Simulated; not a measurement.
An input for the program (MoSSe/MoSSe (bilayer of trigonal-prismatic sheets)):

```yaml
crystal:
  lattice:
    - [3.216814335, 0.0, 0.0]
    - [-1.6084071675, 2.7858429333, 0.0]
    - [0.0, 0.0, 41.9]
  atoms:
    - { symbol: Mo, position: [0.3333333333, 0.6666666667, 0.4295012401] }
    - { symbol: S, position: [0.6666666667, 0.3333333333, 0.4660014567] }
    - { symbol: Se, position: [0.6666666667, 0.3333333333, 0.388706206] }
    - { symbol: Mo, position: [0.6666666667, 0.3333333333, 0.5705244243] }
    - { symbol: S, position: [0.0, 0.0, 0.5339944824] }
    - { symbol: Se, position: [0.0, 0.0, 0.611293794] }
  periodic: [true, true, false]
kpoints:
  mp_grid: { grid: [6, 6, 1] }
hamiltonian:
  xc: pbe
  pseudopotentials: { kind: paw, paw: { folder: soft_1 } }
scf:
  occupations: { method: fixed }
gw:
  n_empty_bands: 223
  ecut_chi: 41
  qp_bands: [v2, c2]
  qp_kpoints: band_edges
  screening: { model: contour_deformation }
```

```sh
dft run input.yaml --threads 4 --pin off --max-ram 17510MiB --backend cpu --events-out ev --progress --plain --runs-dir out
```

Question: Estimate wall time and host memory on 4 threads of Intel Xeon Platinum 8375C at 2.90GHz (Ice Lake), shared host.

It took 1.9 min; on shared hardware allow 57 s to 3.8 min. Peak host memory was 2.6 GiB. The sizes that set the cost: 7461 plane waves a state, 7 irreducible k points, 259 bands summed, 229 plane waves in the screening and 14 SCF cycles.

The screening grows as filled bands × empty bands × pairs of k points, times the square of the screening basis for the matrix.

[Paths, hosts, dates, memory and timing lines, banners, echoed tables and standing remarks are left out of the program output.]

[Logs are printed without paths, hosts, clocks, repeated set-up lines and the standing remarks that a program may print on its own settings, such as how far it seeks lower states.]

[Runs of the session that timed out or met a known fault of the program may be left out.]

[Cells called generated may have been cut or substituted from an entry of the Crystallography Open Database or the Materials Project.]

[Hosts, paths, dates, database ids (printed as entryN), source tags and the programs' standing remarks are cut or masked in the printed files.]
